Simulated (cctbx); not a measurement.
## Reading a Patterson map

Space group P-1 (no. 2), a = 7.7700 Å, b = 7.7850 Å, c = 7.9770 Å, α = 101.66°, β = 102.98°, γ = 103.81°, content Cr1 K3 Cl6.

Simulated single-crystal data (cctbx): Mo Kα, λ = 0.71073 Å, to d = 0.77 Å, 95 % of the full sphere, strongest reflection 5000 counts, noise from counting, a 6 % proportional error and a noise floor of 4 counts (s.d.); no absorption.

Patterson synthesis, origin scaled to 1000:

```text
Patterson group P -1
      u       v       w   height  length (A)
  0.000   0.000   0.000   1000.0     0.00
  0.264  -0.001   0.740    294.1     3.23
  0.500   0.000   0.000    269.2     3.88
  0.000   0.000   0.500    269.0     3.99
  0.025   0.761   0.285    264.2     3.21
  0.278   0.767   0.042    258.2     3.14
  0.000   0.500   0.000    256.1     3.89
  0.198   0.196   0.426    246.3     3.27
  0.442   0.193   0.175    243.1     3.25
  0.225   0.215   0.932    230.5     2.35
  0.220   0.958   0.212    230.3     2.25
  0.022   0.267   0.756    229.9     3.12
  0.061   0.789   0.798    221.6     2.27
  0.237   0.721   0.950    212.7     3.19
```

Q: Assign the vectors.

A peak at u stands for all pairs with xi − xj = u, with weight Σ ZiZj against Σ Z² = 3393 at the origin. Peak heights follow these weights only roughly, since form factors, motion and series ripples differ, all vectors within 0.55 Å of a peak are counted as merged into it though the farther ones add only part of their weight, and F(000) is left out, which lowers the whole map:

| u | v | w | shortest length (Å) | height | 1000 ΣZiZj/ΣZ² | pairs in the cell |
| --- | --- | --- | --- | --- | --- | --- |
| 0.264 | -0.001 | 0.740 | 3.23 | 294 | 551 | 4 × K–Cl, 2 × Cl–Cl |
| 0.500 | 0.000 | 0.000 | 3.88 | 269 | 269 | 2 × Cr–K |
| 0.000 | 0.000 | 0.500 | 3.99 | 269 | 269 | 2 × Cr–K |
| 0.025 | 0.761 | 0.285 | 3.22 | 264 | 361 | 2 × K–Cl, 2 × Cl–Cl |
| 0.278 | 0.767 | 0.042 | 3.14 | 258 | 361 | 2 × K–Cl, 2 × Cl–Cl |
| 0.000 | 0.500 | 0.000 | 3.89 | 256 | 269 | 2 × Cr–K |
| 0.198 | 0.196 | 0.426 | 3.27 | 246 | 361 | 2 × K–Cl, 2 × Cl–Cl |
| 0.442 | 0.193 | 0.175 | 3.25 | 243 | 361 | 2 × K–Cl, 2 × Cl–Cl |
| 0.225 | 0.215 | 0.932 | 2.36 | 230 | 240 | 2 × Cr–Cl |
| 0.220 | 0.958 | 0.212 | 2.25 | 230 | 240 | 2 × Cr–Cl |

The table stops at ten peaks or at a height of 45, below which ripples compete. In the model behind the data Cr, the heaviest element, has 1 independent site: (0, 0, 0), up to an allowed shift of origin. No listed peak is a Cr–Cr vector, so the position follows from the cell content and the cross vectors. The whole model:

```
atom  mult.       x       y       z  Ueq (Å²)
 Cr1      1       0       0       0    0.0170
  K1      1     1/2       0       0    0.0164
  K2      1       0     1/2       0    0.0204
  K3      1       0       0     1/2    0.0172
 Cl1      2  0.2236  0.2148  0.9318    0.0188
 Cl2      2  0.9396  0.2119  0.2027    0.0201
 Cl3      2  0.2200  0.9567  0.2115    0.0185
```

The model was made for the exercise: a known structure type with other elements put in, its volume estimated, not relaxed; displacement parameters are assumed.

Cost of the run (cctbx, Patterson map, K3CrCl6): 0.25 s of wall time on 1 thread of Arm Neoverse V2, shared host.

[Logs are printed without paths, hosts, clocks, repeated set-up lines and the standing remarks that a program may print on its own settings, such as how far it seeks lower states.]
